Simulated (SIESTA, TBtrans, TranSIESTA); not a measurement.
# Transport through Sn chain with one bond drawn out by 2.0 Å, part 3 of 4

Aim: the current through Sn chain with one bond drawn out by 2.0 Å as the bias grows, with the potential solved under bias. The current runs along the third cell vector; the first and last atoms are layers of the leads.

SIESTA 5.4.2, TranSIESTA 5.4.2 and TBtrans 5.4.2; LDA, numerical atomic orbitals (SZP), PseudoDojo norm-conserving files converted to PSML; Green functions with half-infinite leads (the session's first sound run).

So far, transmission at the Fermi level: step 4 (transmission at zero bias) 0.200. Also open channels of the lead: step 4 3.00.

**6. Transmission and current under bias, bias 0.3 V**

This step: LDA, numerical atomic orbitals (SZP), PseudoDojo norm-conserving files converted to PSML; open system by non-equilibrium Green functions (TBtrans 5.4.2).

The transmission is formed anew from the Hamiltonian under bias, and the current is its integral weighted by the difference of the leads' Fermi functions.

Contents of TBT.fdf:

```
TS.Voltage 0.3 eV
%block TBT.k
  1 0 0 0.0
  0 1 0 0.0
  0 0 1 0.0
%endblock TBT.k
%block TBT.Contour.line
  from -2.0125 eV to 2.0125 eV
  delta 0.025 eV
  method mid-rule
%endblock TBT.Contour.line
TBT.T.Bulk true
TBT.DOS.Gf true
TBT.T.Eig 3
TBT.Elecs.Eta 0.0001 eV
TBT.DOS.A true
TBT.Current.Orb true
%include DEV.fdf
```

Run with:

```console
$ OMP_NUM_THREADS=1 mpirun -n 2 tbtrans TBT.fdf > main.tbt0.3.out
```

The log of the run:

```text
[set-up: chosen lines alone; mixer, timer, moment and ruler lines and repeats of a warning are left out throughout]
                           *  WELCOME TO TBtrans  *
reinit: Reading from file TBT.fdf
reinit: System Label: DEV
tbt: Number of transport k-points = 1
tbt: Electronic temperature (reference)             =  300.0000 K
tbt: Voltage                                        =    0.3000 Volts
tbt:           >> Electrodes <<
tbt: >> Left
tbt:   Chemical shift                               =    0.150000 eV
tbt:   Electronic temperature                       =  300.000000 K
tbt:   Electrode self-energy imaginary Eta          =  0.1000E-03 eV
tbt: >> Right
tbt:   Chemical shift                               =   -0.150000 eV
tbt:   Electronic temperature                       =  300.000000 K
tbt:   Electrode self-energy imaginary Eta          =  0.1000E-03 eV
ts:              >> TBtrans contour <<
 Left principal cell is perfect!
 Right principal cell is perfect!
Region (4): [A]-device
  [ 4 -- 7 ]
  [ 1 -- 3 ]
  [ 4 -- 5 ]
  [ 8 -- 10 ]
  [ 6 -- 7 ]
Region (3): [TRI] device region
tbt: [memory] sum of electrode and sparse: 426.508 kB
tbt: Estimated file size of DEV.TBT.nc: 1.573 MB
[...]
Currents (ensure entire Fermi function window):
Left -> Right, V [V] / I [A]: 0.300000     V / 0.226308E-05 A
Left -> Right, V [V] / P [W]: 0.300000     V / -.331557E-06 W
```

The job ended after 1.5 s (2 MPI ranks of Arm Neoverse V1, shared host; peak memory 0.18 GiB).

Numbers from this step:

| Property | Result |
| --- | --- |
| transmission at the Fermi level | 0.1964 |
| current | 4.53e-6 A, both spins |

One spin; bias 0.3 V. Table of transmission by energy, zero at the mean Fermi level:

| energy (eV) | transmission |
| --- | --- |
| -2.000 | 0.0476 |
| -1.900 | 0.0515 |
| -1.800 | 0.0553 |
| -1.700 | 0.0591 |
| -1.600 | 0.0629 |
| -1.500 | 0.0667 |
| -1.400 | 0.0707 |
| -1.300 | 0.0747 |
| -1.200 | 0.0788 |
| -1.100 | 0.0830 |
| -1.000 | 0.0873 |
| -0.900 | 0.0917 |
| -0.800 | 0.0961 |
| -0.700 | 0.101 |
| -0.600 | 0.110 |
| -0.500 | 0.123 |
| -0.400 | 0.140 |
| -0.300 | 0.158 |
| -0.200 | 0.175 |
| -0.100 | 0.188 |
| 0.000 | 0.196 |
| 0.100 | 0.201 |
| 0.200 | 0.204 |
| 0.300 | 0.207 |
| 0.400 | 0.209 |
| 0.500 | 0.211 |
| 0.600 | 0.214 |
| 0.700 | 0.217 |
| 0.800 | 0.221 |
| 0.900 | 0.225 |
| 1.000 | 0.230 |
| 1.100 | 0.235 |
| 1.200 | 0.241 |
| 1.300 | 0.247 |
| 1.400 | 0.253 |
| 1.500 | 0.259 |
| 1.600 | 0.266 |
| 1.700 | 0.273 |
| 1.800 | 0.280 |
| 1.900 | 0.287 |
| 2.000 | 0.295 |

The current is 4.53 μA for both spins, so I/V is 0.195 G0. TBtrans prints one spin, half of that. By hand: Landauer's sum over the window from -0.15 to 0.15 eV: T at five even points is 0.182, 0.190, 0.196, 0.200, 0.203, Simpson's rule gives a mean of 0.195, and I ≈ 77.48 µS × 0.195 × 0.3 V = 4.53 μA, with sharp Fermi edges.

**7. The open system under bias, bias 0.6 V**

This step: LDA, numerical atomic orbitals (SZP), PseudoDojo norm-conserving files converted to PSML; open system by non-equilibrium Green functions (TranSIESTA 5.4.2).

The bias moves on to 0.6 V from the last converged density.

Contents of DEV.fdf:

```
SystemLabel DEV
NumberOfAtoms 10
NumberOfSpecies 1
%block ChemicalSpeciesLabel
  1 50 Sn
%endblock ChemicalSpeciesLabel
LatticeConstant 1.0 Ang
%block LatticeVectors
  9.000000 0.000000 0.000000
  0.000000 9.000000 0.000000
  0.000000 0.000000 29.500000
%endblock LatticeVectors
AtomicCoordinatesFormat Ang
%block AtomicCoordinatesAndAtomicSpecies
  4.500000 4.500000 1.375000 1
  4.500000 4.500000 4.125000 1
  4.500000 4.500000 6.875000 1
  4.500000 4.500000 9.625000 1
  4.500000 4.500000 12.375000 1
  4.500000 4.500000 17.125000 1
  4.500000 4.500000 19.875000 1
  4.500000 4.500000 22.625000 1
  4.500000 4.500000 25.375000 1
  4.500000 4.500000 28.125000 1
%endblock AtomicCoordinatesAndAtomicSpecies
XC.Functional LDA
XC.Authors PW92
PAO.BasisSize SZP
PAO.EnergyShift 0.01 Ry
PAO.SplitNorm 0.15
Mesh.Cutoff 250 Ry
ElectronicTemperature 300 K
Spin non-polarized
MaxSCFIterations 120
SCF.MustConverge true
SCF.DM.Tolerance 0.002
SCF.H.Tolerance 0.03 eV
TS.SCF.DM.Tolerance 0.0001
TS.SCF.H.Tolerance 3.675e-04 Ry
SCF.Mixer.Method Pulay
SCF.Mixer.Weight 0.1
SCF.Mixer.History 4
WriteMullikenPop 1
%block kgrid.MonkhorstPack
  1 0 0 0.0
  0 1 0 0.0
  0 0 6 0.0
%endblock kgrid.MonkhorstPack
%block TS.Elecs
  Left
  Right
%endblock TS.Elecs
%block TS.Elec.Left
  HS ELEC.TSHS
  chemical-potential Left
  semi-inf-direction -A3
  electrode-position 1
  bulk true
  Eta 0.0001 eV
  Out-of-core true
  tbt.Out-of-core false
%endblock TS.Elec.Left
%block TS.Elec.Right
  HS ELEC.TSHS
  chemical-potential Right
  semi-inf-direction +A3
  electrode-position end -1
  bulk true
  Eta 0.0001 eV
  Out-of-core true
  tbt.Out-of-core false
%endblock TS.Elec.Right
%block TS.ChemPots
  Left
  Right
%endblock TS.ChemPots
%block TS.ChemPot.Left
  mu V/2
  contour.eq
    begin
      C-Left
      T-Left
    end
%endblock TS.ChemPot.Left
%block TS.Contour.C-Left
  part circle
  from -50.0 eV + V/2 to -10 kT + V/2
  points 25
  method g-legendre
%endblock TS.Contour.C-Left
%block TS.Contour.T-Left
  part tail
  from prev to inf
  points 10
  method g-fermi
%endblock TS.Contour.T-Left
%block TS.ChemPot.Right
  mu -V/2
  contour.eq
    begin
      C-Right
      T-Right
    end
%endblock TS.ChemPot.Right
%block TS.Contour.C-Right
  part circle
  from -50.0 eV - V/2 to -10 kT - V/2
  points 25
  method g-legendre
%endblock TS.Contour.C-Right
%block TS.Contour.T-Right
  part tail
  from prev to inf
  points 10
  method g-fermi
%endblock TS.Contour.T-Right
TS.Elecs.Neglect.Principal true
TS.Contours.Eq.Pole 2.5 eV
%block TS.Contours.nEq
  neq
%endblock TS.Contours.nEq
%block TS.Contour.nEq.neq
  part line
  from -|V|/2 - 5 kT to |V|/2 + 5 kT
  delta 0.02 eV
  method mid-rule
%endblock TS.Contour.nEq.neq
SaveElectrostaticPotential true
DM.UseSaveDM true
SolutionMethod transiesta
TS.Voltage 0.6 eV
TS.SCF.dQ.Converge false
TS.Contours.nEq.Eta 0.005 eV
```

Run with:

```console
$ OMP_NUM_THREADS=1 mpirun -n 2 siesta DEV.fdf > main.scf0.6.out
```

The log of the run:

```text
[...]
initatomlists: Number of atoms, orbitals, and projectors:     10   140   180
siesta: k-grid: Number of k-points = 4
ts: Voltage                                         =    0.6000 Volts
Attempting to read DM, EDM from TSDE file... Succeeded...
InitMesh: MESH = 90 x 90 x 288 = 2332800
[...]
iscf     Eharris(eV)        E_KS(eV)     FreeEng(eV)     dDmax    Ef(eV) dHmax(eV)
[...]
ts-scf:    6   -25362.411442   -25362.567649   -25362.567649  0.004061 -4.552082  0.019489
ts-q:    55.071    41.155     0.885    41.155     0.885 -0.861E-02
[...]
ts-q:    55.073    41.155     0.885    41.155     0.885 -0.689E-02
ts-scf:    9   -25362.576180   -25362.576435   -25362.576435  0.000024 -4.552082  0.004730
[...]
SCF Convergence by DM+H criterion
max |DM_out - DM_in|         :     0.0000244615
max |H_out - H_in|      (eV) :     0.0047302748
     Q(TS) - Q(dev)          :    -0.0068904831
SCF cycle converged after 9 iterations
Total charge                  [Q]  :    139.99311
Excess charge                [dQ]  : -6.89048E-03
siesta:         Total =  -21350.223469
siesta:         Fermi =      -4.552082
dhscf: Vacuum level (max, mean) =    0.351279   -0.109414 eV
Job completed
```

Wall time 9.3 s (2 MPI ranks); peak memory 0.63 GiB.

Electrostatic, mean over the points within 1.5 Å of the atoms' projections. Potential energy less that at 0 V, bias 0.6 V against z:

| z (Å) | potential energy less that at 0 V, bias 0.6 V (eV) |
| --- | --- |
| 0 | 0.300 |
| 1 | 0.296 |
| 2 | 0.292 |
| 3 | 0.287 |
| 4 | 0.284 |
| 5 | 0.281 |
| 6 | 0.281 |
| 7 | 0.283 |
| 8 | 0.283 |
| 9 | 0.294 |
| 10 | 0.291 |
| 11 | 0.316 |
| 12 | 0.344 |
| 13 | 0.320 |
| 14 | 0.159 |
| 15 | -0.0591 |
| 16 | -0.259 |
| 17 | -0.346 |
| 18 | -0.329 |
| 19 | -0.296 |
| 20 | -0.294 |
| 21 | -0.289 |
| 22 | -0.285 |
| 23 | -0.285 |
| 24 | -0.283 |
| 25 | -0.285 |
| 26 | -0.288 |
| 27 | -0.292 |
| 28 | -0.296 |
| 29 | -0.300 |

The open region is not held to a fixed charge; it ends 0.0069 electron under neutrality, which is small.

**8. Transmission and current under bias, bias 0.6 V**

This step: LDA, numerical atomic orbitals (SZP), PseudoDojo norm-conserving files converted to PSML; open system by non-equilibrium Green functions (TBtrans 5.4.2).

TBT.fdf: that of step 6 with these lines changed.

```diff
@@ -1,2 +1,2 @@
-TS.Voltage 0.3 eV
+TS.Voltage 0.6 eV
 %block TBT.k
```

Run with:

```console
$ OMP_NUM_THREADS=1 mpirun -n 2 tbtrans TBT.fdf > main.tbt0.6.out
```

The log of the run:

```text
[set-up: chosen lines alone; mixer, timer, moment and ruler lines and repeats of a warning are left out throughout]
                           *  WELCOME TO TBtrans  *
reinit: Reading from file TBT.fdf
reinit: System Label: DEV
tbt: Number of transport k-points = 1
tbt: Electronic temperature (reference)             =  300.0000 K
tbt: Voltage                                        =    0.6000 Volts
tbt:           >> Electrodes <<
tbt: >> Left
tbt:   Chemical shift                               =    0.300000 eV
tbt:   Electronic temperature                       =  300.000000 K
[...]
tbt:   Chemical shift                               =   -0.300000 eV
tbt:   Electronic temperature                       =  300.000000 K
tbt:   Electrode self-energy imaginary Eta          =  0.1000E-03 eV
ts:              >> TBtrans contour <<
 Left principal cell is perfect!
 Right principal cell is perfect!
Region (4): [A]-device
  [ 4 -- 7 ]
  [ 1 -- 3 ]
  [ 4 -- 5 ]
  [ 8 -- 10 ]
  [ 6 -- 7 ]
Region (3): [TRI] device region
tbt: [memory] sum of electrode and sparse: 426.508 kB
tbt: Estimated file size of DEV.TBT.nc: 1.573 MB
[...]
Currents (ensure entire Fermi function window):
Left -> Right, V [V] / I [A]: 0.600000     V / 0.423253E-05 A
Left -> Right, V [V] / P [W]: 0.600000     V / -.119374E-05 W
```

It took 1.6 s on 2 MPI ranks; peak memory 0.18 GiB.

One spin; bias 0.6 V. Table of transmission by energy, zero at the mean Fermi level:

| energy (eV) | transmission |
| --- | --- |
| -2.000 | 0.0467 |
| -1.900 | 0.0508 |
| -1.800 | 0.0548 |
| -1.700 | 0.0588 |
| -1.600 | 0.0627 |
| -1.500 | 0.0666 |
| -1.400 | 0.0706 |
| -1.300 | 0.0747 |
| -1.200 | 0.0788 |
| -1.100 | 0.0830 |
| -1.000 | 0.0873 |
| -0.900 | 0.0917 |
| -0.800 | 0.0962 |
| -0.700 | 0.101 |
| -0.600 | 0.105 |
| -0.500 | 0.112 |
| -0.400 | 0.129 |
| -0.300 | 0.145 |
| -0.200 | 0.160 |
| -0.100 | 0.175 |
| 0.000 | 0.187 |
| 0.100 | 0.195 |
| 0.200 | 0.201 |
| 0.300 | 0.205 |
| 0.400 | 0.209 |
| 0.500 | 0.212 |
| 0.600 | 0.215 |
| 0.700 | 0.218 |
| 0.800 | 0.222 |
| 0.900 | 0.227 |
| 1.000 | 0.231 |
| 1.100 | 0.237 |
| 1.200 | 0.242 |
| 1.300 | 0.248 |
| 1.400 | 0.254 |
| 1.500 | 0.260 |
| 1.600 | 0.267 |
| 1.700 | 0.274 |
| 1.800 | 0.281 |
| 1.900 | 0.288 |
| 2.000 | 0.295 |

The current is 8.47 μA for both spins, so I/V is 0.182 G0. TBtrans prints one spin, half of that.

**9. The open system under bias, bias 0.9 V**

This step: LDA, numerical atomic orbitals (SZP), PseudoDojo norm-conserving files converted to PSML; open system by non-equilibrium Green functions (TranSIESTA 5.4.2).

The bias moves on to 0.9 V from the last converged density.

DEV.fdf: that of step 7 with these lines changed.

```diff
@@ -130,3 +130,3 @@
 SolutionMethod transiesta
-TS.Voltage 0.6 eV
+TS.Voltage 0.9 eV
 TS.SCF.dQ.Converge false
```

Run with:

```console
$ OMP_NUM_THREADS=1 mpirun -n 2 siesta DEV.fdf > main.scf0.9.out
```

The log of the run:

```text
[...]
initatomlists: Number of atoms, orbitals, and projectors:     10   140   180
siesta: k-grid: Number of k-points = 4
ts: Voltage                                         =    0.9000 Volts
Attempting to read DM, EDM from TSDE file... Succeeded...
InitMesh: MESH = 90 x 90 x 288 = 2332800
[...]
iscf     Eharris(eV)        E_KS(eV)     FreeEng(eV)     dDmax    Ef(eV) dHmax(eV)
[...]
ts-scf:    7   -25362.523526   -25362.531015   -25362.531015  0.000682 -4.552082  0.016282
ts-q:    55.074    41.155     0.885    41.155     0.884 -0.705E-02
[...]
ts-q:    55.073    41.155     0.885    41.155     0.884 -0.743E-02
ts-scf:   10   -25362.541953   -25362.543370   -25362.543370  0.000069 -4.552082  0.003397
[...]
SCF Convergence by DM+H criterion
max |DM_out - DM_in|         :     0.0000689543
max |H_out - H_in|      (eV) :     0.0033967240
     Q(TS) - Q(dev)          :    -0.0074279568
SCF cycle converged after 10 iterations
Total charge                  [Q]  :    139.99257
Excess charge                [dQ]  : -7.42796E-03
siesta:         Total =  -21350.190403
siesta:         Fermi =      -4.552082
dhscf: Vacuum level (max, mean) =    0.501279   -0.110406 eV
Job completed
```

It took 10 s on 2 MPI ranks; peak memory 0.7 GiB.

Electrostatic, mean over the points within 1.5 Å of the atoms' projections. Table of potential energy less that at 0 V, bias 0.9 V by z:

| z (Å) | potential energy less that at 0 V, bias 0.9 V (eV) |
| --- | --- |
| 0 | 0.450 |
| 1 | 0.444 |
| 2 | 0.438 |
| 3 | 0.432 |
| 4 | 0.427 |
| 5 | 0.423 |
| 6 | 0.423 |
| 7 | 0.426 |
| 8 | 0.424 |
| 9 | 0.439 |
| 10 | 0.436 |
| 11 | 0.473 |
| 12 | 0.515 |
| 13 | 0.477 |
| 14 | 0.235 |
| 15 | -0.0910 |
| 16 | -0.391 |
| 17 | -0.523 |
| 18 | -0.500 |
| 19 | -0.449 |
| 20 | -0.446 |
| 21 | -0.436 |
| 22 | -0.431 |
| 23 | -0.430 |
| 24 | -0.427 |
| 25 | -0.429 |
| 26 | -0.433 |
| 27 | -0.438 |
| 28 | -0.444 |
| 29 | -0.450 |

The open region is not held to a fixed charge; it ends 0.0074 electron under neutrality, which is small.

**10. Transmission and current under bias, bias 0.9 V**

This step: LDA, numerical atomic orbitals (SZP), PseudoDojo norm-conserving files converted to PSML; open system by non-equilibrium Green functions (TBtrans 5.4.2).

TBT.fdf: that of step 8 with these lines changed.

```diff
@@ -1,2 +1,2 @@
-TS.Voltage 0.6 eV
+TS.Voltage 0.9 eV
 %block TBT.k
```

Run with:

```console
$ OMP_NUM_THREADS=1 mpirun -n 2 tbtrans TBT.fdf > main.tbt0.9.out
```

The log of the run:

```text
[set-up: chosen lines alone; mixer, timer, moment and ruler lines and repeats of a warning are left out throughout]
                           *  WELCOME TO TBtrans  *
reinit: Reading from file TBT.fdf
reinit: System Label: DEV
tbt: Number of transport k-points = 1
tbt: Electronic temperature (reference)             =  300.0000 K
tbt: Voltage                                        =    0.9000 Volts
tbt:           >> Electrodes <<
tbt: >> Left
tbt:   Chemical shift                               =    0.450000 eV
tbt:   Electronic temperature                       =  300.000000 K
[...]
tbt:   Chemical shift                               =   -0.450000 eV
tbt:   Electronic temperature                       =  300.000000 K
tbt:   Electrode self-energy imaginary Eta          =  0.1000E-03 eV
ts:              >> TBtrans contour <<
 Left principal cell is perfect!
 Right principal cell is perfect!
Region (4): [A]-device
  [ 4 -- 7 ]
  [ 1 -- 3 ]
  [ 4 -- 5 ]
  [ 8 -- 10 ]
  [ 6 -- 7 ]
Region (3): [TRI] device region
tbt: [memory] sum of electrode and sparse: 426.508 kB
tbt: Estimated file size of DEV.TBT.nc: 1.573 MB
[...]
Currents (ensure entire Fermi function window):
Left -> Right, V [V] / I [A]: 0.900000     V / 0.583832E-05 A
Left -> Right, V [V] / P [W]: 0.900000     V / -.233998E-05 W
```

Wall time 1.5 s (2 MPI ranks); peak memory 0.18 GiB.

One spin; bias 0.9 V. Table of transmission by energy, zero at the mean Fermi level:

| energy (eV) | transmission |
| --- | --- |
| -2.000 | 0.0444 |
| -1.900 | 0.0494 |
| -1.800 | 0.0538 |
| -1.700 | 0.0581 |
| -1.600 | 0.0622 |
| -1.500 | 0.0663 |
| -1.400 | 0.0704 |
| -1.300 | 0.0745 |
| -1.200 | 0.0787 |
| -1.100 | 0.0830 |
| -1.000 | 0.0873 |
| -0.900 | 0.0917 |
| -0.800 | 0.0961 |
| -0.700 | 0.101 |
| -0.600 | 0.105 |
| -0.500 | 0.110 |
| -0.400 | 0.115 |
| -0.300 | 0.129 |
| -0.200 | 0.144 |
| -0.100 | 0.158 |
| 0.000 | 0.172 |
| 0.100 | 0.185 |
| 0.200 | 0.195 |
| 0.300 | 0.202 |
| 0.400 | 0.208 |
| 0.500 | 0.212 |
| 0.600 | 0.216 |
| 0.700 | 0.220 |
| 0.800 | 0.225 |
| 0.900 | 0.229 |
| 1.000 | 0.234 |
| 1.100 | 0.239 |
| 1.200 | 0.244 |
| 1.300 | 0.250 |
| 1.400 | 0.256 |
| 1.500 | 0.262 |
| 1.600 | 0.269 |
| 1.700 | 0.275 |
| 1.800 | 0.282 |
| 1.900 | 0.289 |
| 2.000 | 0.296 |

The current is 11.7 μA for both spins, so I/V is 0.167 G0. TBtrans prints one spin, half of that.

**11. The open system under bias, bias 1.2 V**

This step: LDA, numerical atomic orbitals (SZP), PseudoDojo norm-conserving files converted to PSML; open system by non-equilibrium Green functions (TranSIESTA 5.4.2).

The bias moves on to 1.2 V from the last converged density.

DEV.fdf: that of step 9 with these lines changed.

```diff
@@ -130,3 +130,3 @@
 SolutionMethod transiesta
-TS.Voltage 0.9 eV
+TS.Voltage 1.2 eV
 TS.SCF.dQ.Converge false
```

Run with:

```console
$ OMP_NUM_THREADS=1 mpirun -n 2 siesta DEV.fdf > main.scf1.2.out
```

The log of the run:

```text
[...]
initatomlists: Number of atoms, orbitals, and projectors:     10   140   180
siesta: k-grid: Number of k-points = 4
ts: Voltage                                         =    1.2000 Volts
Attempting to read DM, EDM from TSDE file... Succeeded...
InitMesh: MESH = 90 x 90 x 288 = 2332800
[...]
iscf     Eharris(eV)        E_KS(eV)     FreeEng(eV)     dDmax    Ef(eV) dHmax(eV)
[...]
ts-scf:    6   -25362.310783   -25362.502926   -25362.502926  0.004813 -4.552082  0.023183
ts-q:    55.073    41.155     0.886    41.155     0.882 -0.911E-02
[...]
ts-q:    55.074    41.155     0.885    41.155     0.883 -0.738E-02
ts-scf:    9   -25362.506592   -25362.507350   -25362.507350  0.000027 -4.552082  0.004281
[...]
SCF Convergence by DM+H criterion
max |DM_out - DM_in|         :     0.0000271814
max |H_out - H_in|      (eV) :     0.0042810375
     Q(TS) - Q(dev)          :    -0.0073837323
SCF cycle converged after 9 iterations
Total charge                  [Q]  :    139.99262
Excess charge                [dQ]  : -7.38373E-03
siesta:         Total =  -21350.154383
siesta:         Fermi =      -4.552082
dhscf: Vacuum level (max, mean) =    0.651279   -0.110028 eV
Job completed
```

Elapsed: 9.6 s, on 2 MPI ranks; peak memory 0.63 GiB.

Electrostatic, mean over the points within 1.5 Å of the atoms' projections. Table of potential energy less that at 0 V, bias 1.2 V by z:

| z (Å) | potential energy less that at 0 V, bias 1.2 V (eV) |
| --- | --- |
| 0 | 0.600 |
| 1 | 0.592 |
| 2 | 0.584 |
| 3 | 0.577 |
| 4 | 0.570 |
| 5 | 0.566 |
| 6 | 0.566 |
| 7 | 0.570 |
| 8 | 0.568 |
| 9 | 0.588 |
| 10 | 0.585 |
| 11 | 0.632 |
| 12 | 0.690 |
| 13 | 0.640 |
| 14 | 0.317 |
| 15 | -0.118 |
| 16 | -0.520 |
| 17 | -0.698 |
| 18 | -0.668 |
| 19 | -0.601 |
| 20 | -0.596 |
| 21 | -0.583 |
| 22 | -0.576 |
| 23 | -0.575 |
| 24 | -0.570 |
| 25 | -0.573 |
| 26 | -0.578 |
| 27 | -0.585 |
| 28 | -0.592 |
| 29 | -0.600 |

The open region is not held to a fixed charge; it ends 0.0074 electron under neutrality, which is small.

**12. Side by side**

The series side by side:

| bias (V) | excess charge of the open region (e) |
| --- | --- |
| 0.3 | -0.00677 |
| 0.6 | -0.00689 |
| 0.9 | -0.00743 |
| 1.2 | -0.00738 |

[end of part 3 of 4]

[Logs are printed without paths, hosts, clocks, repeated set-up lines and the standing remarks that a program may print on its own settings, such as how far it seeks lower states.]

[Hosts, paths, dates, database ids (printed as entryN), source tags and the programs' standing remarks are cut or masked in the printed files.]

[The hand estimate by Mott's formula is printed only where it lies within 25 % of the full integral.]
